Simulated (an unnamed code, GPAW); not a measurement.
# 1T-TiTe2 under H-SiSi-H chair, AC: converging a work function, part 2 of 3

Aim: the settings at which the work function of 1T-TiTe2 under H-SiSi-H chair, AC stops moving.

GPAW 26.7.0 and the unnamed code; unnamed-code plane waves; layer without images along its normal, relaxation of atoms and in-plane cell, with D3(BJ) dispersion (the session's first sound run).

So far. Step 2 (Relaxation): The relaxation lowered the energy of the cell by 0.260 eV.

## 3. Plane waves, PBE

The work function is the vacuum plateau of the electrostatic potential less the Fermi level; a dipole layer lets the two faces have plateaus of their own.

This step: GPAW, PAW setups; slab in vacuum (GPAW 26.7.0).

The cell differs from the one that the last finished run ended in (c 43.912 → 26.221 Å).

The input, run.py:

```python
import json
import numpy as np
from ase import Atoms
from gpaw import GPAW, PW

slab = Atoms(
    ['Te', 'Ti', 'Te', 'H', 'Si', 'Si', 'H'],
    positions=[
        [1.89010, 1.09125, 8.00000],
        [-0.00000, -0.00000, 9.72143],
        [0.00000, 2.18250, 11.43538],
        [0.00000, 2.18250, 14.45419],
        [0.00000, 2.18250, 15.95474],
        [-0.00000, -0.00000, 16.72079],
        [-0.00000, -0.00000, 18.22094]],
    cell=[[3.78021, 0.0, 0.0], [-1.8901, 3.27375, 0.0], [0.0, 0.0, 26.2209]],
    pbc=[True, True, False])

slab.calc = GPAW(mode=PW(500), xc='PBE', kpts={'size': (9, 9, 1), 'gamma': True},
                 occupations={'name': 'fermi-dirac', 'width': 0.05}, nbands='140%',
                 convergence={'density': 1e-05}, maxiter=200,
                 poissonsolver={'dipolelayer': 'xy'},
                 symmetry={'tolerance': 1e-3}, txt='slab.txt')
result = {}
energy = slab.get_potential_energy()
fermi = slab.calc.get_fermi_level()
v = slab.calc.get_electrostatic_potential().mean((0, 1)) - fermi
n = slab.calc.get_pseudo_density().mean((0, 1))
L = slab.cell[2, 2]
z = np.arange(len(v)) * L / len(v)
low, high = slab.positions[:, 2].min(), slab.positions[:, 2].max()
below, above = np.interp([low - 5.8, high + 5.8], z, v)
slopes = [np.interp(x, z, np.gradient(v, z)) for x in (low - 5.8, high + 5.8)]
eps = np.array([[slab.calc.get_eigenvalues(k, s) for k in range(len(slab.calc.get_ibz_k_points()))]
                for s in range(slab.calc.get_number_of_spins())]) - fermi
top, bottom = eps[eps < 0].max(), eps[eps > 0].min()
dipole = slab.get_dipole_moment()[2]
print(f'energy {energy:.4f} eV, Fermi level {fermi:.4f} eV, dipole {dipole:.5f} e A')
print(f'potential 5.8 A off the faces, from the Fermi level: lower {below:.4f} eV, upper {above:.4f} eV')
print(f'slope of the potential there: lower {slopes[0]:.5f}, upper {slopes[1]:.5f} eV/A')
print(f'nearest levels on the mesh: {top:.4f} and {bottom:.4f} eV')
print('magnetic moment', round(slab.get_magnetic_moment(), 3))
result.update(energy=energy, fermi=fermi, dipole=dipole, below=below, above=above, slopes=slopes, edges=[top, bottom],
              z=z.tolist(), v=v.tolist(), n=n.tolist(), positions=slab.positions.tolist(),
              forces=slab.get_forces(apply_constraint=False).tolist(), moments=slab.get_magnetic_moments().tolist())
json.dump(result, open('result.json', 'w'))
```

Command:

```bash
$ OMP_NUM_THREADS=1 OPENBLAS_NUM_THREADS=1 python run.py
```

Output:

```text
energy -32.4725 eV, Fermi level -0.6942 eV, dipole 0.00788 e A
potential 5.8 A off the faces, from the Fermi level: lower 4.9244 eV, upper 4.7948 eV
slope of the potential there: lower -0.00003, upper -0.00001 eV/A
nearest levels on the mesh: -0.0602 and 0.0428 eV
magnetic moment 0.0
```

This step gave:

* dipole along the normal: 0.007878 e·Å
* levels nearest the Fermi level on the mesh: -0.06023, 0.04278 eV from the Fermi level
* upper work function: 4.795 eV
* lower work function: 4.924 eV

The electrostatic potential energy of an electron (without an applied field's), less the Fermi level, planar mean oscillates, so the rows of the table below give means over windows of 1 Å about each position, cut where the curve ends. Its maxima inside the range that stand out by 2 % of the span (Å: eV): 8.9: -3.60, 10.5: -3.66, 13.5: 4.47. Its minima: 8.1: -17.3, 9.7: -11.3, 11.4: -17.5, 16.5: -12.1.

Table of electrostatic potential energy of an electron (without an applied field's), less the Fermi level, planar mean by z; means over each step:

```tsv
z (Å)	electrostatic potential energy of an electron (without an applied field's), less the Fermi level, planar mean (eV)
0	4.90
1	4.92
2	4.92
3	4.92
4	4.92
5	4.91
6	4.64
7	0.465
8	-13.6
9	-5.63
10	-8.04
11	-10.4
12	-6.52
13	3.80
14	3.72
15	0.881
16	-10.3
17	-6.90
18	2.38
19	4.39
20	4.78
21	4.79
22	4.79
23	4.79
24	4.79
25	4.79
26	4.81
```

The pseudo valence density, planar mean oscillates, so the rows of the table below give means over windows of 2.25 Å about each position, cut where the curve ends. Its maxima inside the range that stand out by 2 % of the span (Å: e/Å³): 7.5: 0.265, 9.7: 1.000, 12.0: 0.263, 16.3: 0.340. Its minima: 8.1: 0.108, 11.4: 0.100, 13.5: 0.0163.

Table of pseudo valence density, planar mean by z; means over each step:

```tsv
z (Å)	pseudo valence density, planar mean (e/Å³)
3.38	2.2e-5
5.62	0.0121
7.88	0.213
10.12	0.515
12.38	0.122
14.62	0.106
16.88	0.220
19.12	0.0326
21.38	4.3e-5
```

Force by atom:

```tsv
atom	x (eV/Å)	y (eV/Å)	z (eV/Å)	size
Te1	0.000	0.000	-0.106	0.106
Ti2	0.000	0.000	-0.019	0.019
Te3	0.000	0.000	0.023	0.023
H4	0.000	0.000	-0.034	0.034
Si5	0.000	0.000	0.051	0.051
Si6	0.000	0.000	0.031	0.031
H7	0.000	0.000	0.054	0.054
```

The potential is flat to 2.6e-5 eV/Å where it is read, so the vacuum is wide enough. The geometry is the other program's minimum (found with a dispersion term); here the largest force on a free atom is 0.11 eV/Å.

## 4. Cutoff 200

The cutoff limits how sharply the smooth valence waves can vary, which tells mostly near the atoms.

run.py, as its differences from that of step 3:

```diff
@@ -18,3 +18,3 @@
 
-slab.calc = GPAW(mode=PW(500), xc='PBE', kpts={'size': (9, 9, 1), 'gamma': True},
+slab.calc = GPAW(mode=PW(200), xc='PBE', kpts={'size': (9, 9, 1), 'gamma': True},
                  occupations={'name': 'fermi-dirac', 'width': 0.05}, nbands='140%',
```

Output:

```text
energy -31.1738 eV, Fermi level -0.6695 eV, dipole 0.00938 e A
potential 5.8 A off the faces, from the Fermi level: lower 4.9034 eV, upper 4.7784 eV
slope of the potential there: lower 0.00140, upper 0.00126 eV/A
nearest levels on the mesh: -0.0592 and 0.0406 eV
magnetic moment 0.0
```

The run finished. A setting was moved off its sound value on purpose, so it serves as a test and not as the result.

The fault put into the input: a cutoff under that of the base run: the energy of the cell lies 1.3 eV from the base value (ecut = 200).

The two runs compared:

```tsv
quantity	this run	sound run	difference
dipole along the normal (e·Å)	0.0093814	0.0078776	0.00150
upper work function (eV)	4.7784	4.7948	-0.0164
lower work function (eV)	4.9034	4.9244	-0.0210
```

## 5. Cutoff 300

The cutoff limits how sharply the smooth valence waves can vary, which tells mostly near the atoms.

run.py, as its differences from that of step 4:

```diff
@@ -18,3 +18,3 @@
 
-slab.calc = GPAW(mode=PW(200), xc='PBE', kpts={'size': (9, 9, 1), 'gamma': True},
+slab.calc = GPAW(mode=PW(300), xc='PBE', kpts={'size': (9, 9, 1), 'gamma': True},
                  occupations={'name': 'fermi-dirac', 'width': 0.05}, nbands='140%',
```

Output:

```text
energy -32.0057 eV, Fermi level -0.6870 eV, dipole 0.00875 e A
potential 5.8 A off the faces, from the Fermi level: lower 4.9145 eV, upper 4.7926 eV
slope of the potential there: lower 0.00082, upper 0.00094 eV/A
nearest levels on the mesh: -0.0607 and 0.0429 eV
magnetic moment 0.0
```

The run finished. A setting was moved off its sound value on purpose, so it serves as a test and not as the result.

The fault put into the input: a cutoff under that of the base run: the energy of the cell lies 0.47 eV from the base value (ecut = 300).

The two runs compared:

```tsv
quantity	this run	sound run	difference
dipole along the normal (e·Å)	0.0087539	0.0078776	8.8e-4
upper work function (eV)	4.7926	4.7948	-0.00214
lower work function (eV)	4.9145	4.9244	-0.00993
```

## 6. Cutoff 700: ecut = 700

The cutoff limits how sharply the smooth valence waves can vary, which tells mostly near the atoms.

run.py, as its differences from that of step 5:

```diff
@@ -18,3 +18,3 @@
 
-slab.calc = GPAW(mode=PW(300), xc='PBE', kpts={'size': (9, 9, 1), 'gamma': True},
+slab.calc = GPAW(mode=PW(700), xc='PBE', kpts={'size': (9, 9, 1), 'gamma': True},
                  occupations={'name': 'fermi-dirac', 'width': 0.05}, nbands='140%',
```

Output:

```text
energy -32.5359 eV, Fermi level -0.6947 eV, dipole 0.00787 e A
potential 5.8 A off the faces, from the Fermi level: lower 4.9247 eV, upper 4.7953 eV
slope of the potential there: lower -0.00003, upper -0.00002 eV/A
nearest levels on the mesh: -0.0602 and 0.0428 eV
magnetic moment 0.0
```

This step gave:

```
dipole along the normal                    : 0.007873 e·Å
levels nearest the Fermi level on the mesh : -0.06016, 0.04280 eV from the Fermi level
lower work function                        : 4.925 eV
```

The electrostatic potential energy of an electron (without an applied field's), less the Fermi level, planar mean oscillates, so the rows of the table below give means over windows of 1 Å about each position, cut where the curve ends. Its maxima inside the range that stand out by 2 % of the span (Å: eV): 8.9: -3.56, 10.5: -3.66, 13.4: 4.47. Its minima: 8.0: -17.4, 9.8: -11.3, 11.4: -17.4, 16.1: -12.1.

The electrostatic potential energy of an electron (without an applied field's), less the Fermi level, planar mean by z; means over each step:

```tsv
z (Å)	electrostatic potential energy of an electron (without an applied field's), less the Fermi level, planar mean (eV)
0	4.90
1	4.92
2	4.92
3	4.92
4	4.92
5	4.91
6	4.64
7	0.447
8	-13.5
9	-5.67
10	-8.04
11	-10.4
12	-6.52
13	3.79
14	3.72
15	0.888
16	-10.3
17	-6.90
18	2.37
19	4.39
20	4.78
21	4.79
22	4.80
23	4.80
24	4.80
25	4.80
26	4.81
```

Pseudo valence density, planar mean against z:

```tsv
z (Å)	pseudo valence density, planar mean (e/Å³)
4.0	3.5e-5
4.5	1.4e-4
5.0	5.6e-4
5.5	0.00229
6.0	0.00942
6.5	0.0379
7.0	0.133
7.5	0.260
8.0	0.107
8.5	0.312
9.0	0.317
9.5	0.821
10.0	0.740
10.5	0.306
11.0	0.299
11.5	0.111
12.0	0.258
12.5	0.115
13.0	0.0336
13.5	0.0168
14.0	0.0422
14.5	0.115
15.0	0.130
15.5	0.179
16.0	0.271
16.5	0.317
17.0	0.203
17.5	0.142
18.0	0.122
18.5	0.0646
19.0	0.0150
19.5	0.00311
20.0	6.4e-4
20.5	1.3e-4
21.0	2.8e-5
```

Force by atom:

```tsv
atom	x (eV/Å)	y (eV/Å)	z (eV/Å)	size
Te1	0.000	0.000	-0.106	0.106
Ti2	0.000	0.000	-0.019	0.019
Te3	0.000	0.000	0.024	0.024
H4	0.000	0.000	-0.028	0.028
Si5	0.000	0.000	0.045	0.045
Si6	0.000	0.000	0.036	0.036
H7	0.000	0.000	0.048	0.048
```

The upper face's work function is 4.795 eV, against 4.795 eV in the first plane-wave PBE run at this geometry.

## 7. K mesh 3×3

The mesh in the plane samples the bands: a metal's Fermi level needs it dense, and band edges must lie on it.

run.py, as its differences from that of step 6:

```diff
@@ -18,3 +18,3 @@
 
-slab.calc = GPAW(mode=PW(700), xc='PBE', kpts={'size': (9, 9, 1), 'gamma': True},
+slab.calc = GPAW(mode=PW(500), xc='PBE', kpts={'size': (3, 3, 1), 'gamma': True},
                  occupations={'name': 'fermi-dirac', 'width': 0.05}, nbands='140%',
```

Output:

```text
energy -31.9420 eV, Fermi level -0.5842 eV, dipole 0.01381 e A
potential 5.8 A off the faces, from the Fermi level: lower 4.8578 eV, upper 4.6416 eV
slope of the potential there: lower -0.00002, upper -0.00001 eV/A
nearest levels on the mesh: -0.1929 and 0.0331 eV
magnetic moment 0.0
```

The run finished with changed settings (kpts = [3, 3]); it serves as a test.

The two runs compared:

```tsv
quantity	this run	sound run	difference
dipole along the normal (e·Å)	0.013806	0.0078776	0.00593
upper work function (eV)	4.6416	4.7948	-0.153
lower work function (eV)	4.8578	4.9244	-0.0665
```

One result that differs is the upper work function, 4.64 eV against 4.79 eV.

## 8. K mesh 5×5

The mesh in the plane samples the bands: a metal's Fermi level needs it dense, and band edges must lie on it.

run.py, as its differences from that of step 7:

```diff
@@ -18,3 +18,3 @@
 
-slab.calc = GPAW(mode=PW(500), xc='PBE', kpts={'size': (3, 3, 1), 'gamma': True},
+slab.calc = GPAW(mode=PW(500), xc='PBE', kpts={'size': (5, 5, 1), 'gamma': True},
                  occupations={'name': 'fermi-dirac', 'width': 0.05}, nbands='140%',
```

Output:

```text
energy -32.4105 eV, Fermi level -0.7152 eV, dipole 0.01540 e A
potential 5.8 A off the faces, from the Fermi level: lower 4.9971 eV, upper 4.7575 eV
slope of the potential there: lower -0.00002, upper -0.00001 eV/A
nearest levels on the mesh: -0.1357 and 0.0293 eV
magnetic moment 0.0
```

The run finished with changed settings (kpts = [5, 5]); it serves as a test.

The two runs compared:

```tsv
quantity	this run	sound run	difference
dipole along the normal (e·Å)	0.015403	0.0078776	0.00753
upper work function (eV)	4.7575	4.7948	-0.0373
lower work function (eV)	4.9971	4.9244	0.0727
```

The two runs differ clearly in the lower work function: 5.00 eV against 4.92 eV.

## 9. K mesh 14×14: kpts = [14, 14]

The mesh in the plane samples the bands: a metal's Fermi level needs it dense, and band edges must lie on it.

run.py, as its differences from that of step 8:

```diff
@@ -18,3 +18,3 @@
 
-slab.calc = GPAW(mode=PW(500), xc='PBE', kpts={'size': (5, 5, 1), 'gamma': True},
+slab.calc = GPAW(mode=PW(500), xc='PBE', kpts={'size': (14, 14, 1), 'gamma': True},
                  occupations={'name': 'fermi-dirac', 'width': 0.05}, nbands='140%',
```

Output:

```text
energy -32.4748 eV, Fermi level -0.6812 eV, dipole 0.00483 e A
potential 5.8 A off the faces, from the Fermi level: lower 4.8891 eV, upper 4.8040 eV
slope of the potential there: lower -0.00002, upper -0.00001 eV/A
nearest levels on the mesh: -0.0170 and 0.0261 eV
magnetic moment 0.0
```

Numbers from this step:

- dipole along the normal: 0.004833 e·Å
- levels nearest the Fermi level on the mesh: -0.01695, 0.02605 eV from the Fermi level
- upper work function: 4.804 eV
- lower work function: 4.889 eV

The upper face's work function is 4.804 eV, against 4.795 eV in the first plane-wave PBE run at this geometry.

## 10. Scheme Methfessel-Paxton of order 0 (Gaussian), smearing 0.2

Smearing changes the occupations near the Fermi level, and with them the level itself. Smearing helps the SCF of a metal converge, but it blurs occupations at band edges near the Fermi level.

run.py, as its differences from that of step 9:

```diff
@@ -18,4 +18,4 @@
 
-slab.calc = GPAW(mode=PW(500), xc='PBE', kpts={'size': (14, 14, 1), 'gamma': True},
-                 occupations={'name': 'fermi-dirac', 'width': 0.05}, nbands='140%',
+slab.calc = GPAW(mode=PW(500), xc='PBE', kpts={'size': (9, 9, 1), 'gamma': True},
+                 occupations={'name': 'methfessel-paxton', 'width': 0.2}, nbands='140%',
                  convergence={'density': 1e-05}, maxiter=200,
```

Output:

```text
energy -32.4753 eV, Fermi level -0.6787 eV, dipole 0.01114 e A
potential 5.8 A off the faces, from the Fermi level: lower 4.9314 eV, upper 4.7542 eV
slope of the potential there: lower -0.00002, upper -0.00002 eV/A
nearest levels on the mesh: -0.0517 and 0.0520 eV
magnetic moment 0.0
```

Numbers from this step:

```yaml
dipole_along_the_normal: 0.01114 e·Å
levels_nearest_the_fermi_level_on_the_mesh: -0.05169, 0.05204 eV from the Fermi level
upper_work_function: 4.754 eV
lower_work_function: 4.931 eV
```

The electrostatic potential energy of an electron (without an applied field's), less the Fermi level, planar mean oscillates, so the rows of the table below give means over windows of 1 Å about each position, cut where the curve ends. Its maxima inside the range that stand out by 2 % of the span (Å: eV): 8.9: -3.59, 10.5: -3.65, 13.5: 4.46. Its minima: 8.1: -17.3, 9.7: -11.3, 11.4: -17.5, 16.5: -12.2.

Electrostatic potential energy of an electron (without an applied field's), less the Fermi level, planar mean against z; means over each step:

z (Å), electrostatic potential energy of an electron (without an applied field's), less the Fermi level, planar mean (eV) and a bar from the least value:
```
        0        4.9 ##############################
        1        4.9 ##############################
        2        4.9 ##############################
        3        4.9 ##############################
        4        4.9 ##############################
        5        4.9 ##############################
        6        4.6 ##############################
        7        0.5 #######################
        8      -13.6 
        9       -5.6 #############
       10       -8.0 #########
       11      -10.4 #####
       12       -6.5 ###########
       13        3.8 ############################
       14        3.7 ############################
       15        0.8 #######################
       16      -10.3 #####
       17       -6.9 ###########
       18        2.3 ##########################
       19        4.3 #############################
       20        4.7 ##############################
       21        4.8 ##############################
       22        4.8 ##############################
       23        4.8 ##############################
       24        4.8 ##############################
       25        4.8 ##############################
       26        4.8 ##############################
```

The upper face's work function is 4.754 eV, against 4.795 eV in the first plane-wave PBE run at this geometry.

[end of part 2 of 3]

[Logs are printed without paths, hosts, clocks, repeated set-up lines and the standing remarks that a program may print on its own settings, such as how far it seeks lower states.]

[Hosts, paths, dates, database ids (printed as entryN), source tags and the programs' standing remarks are cut or masked in the printed files.]
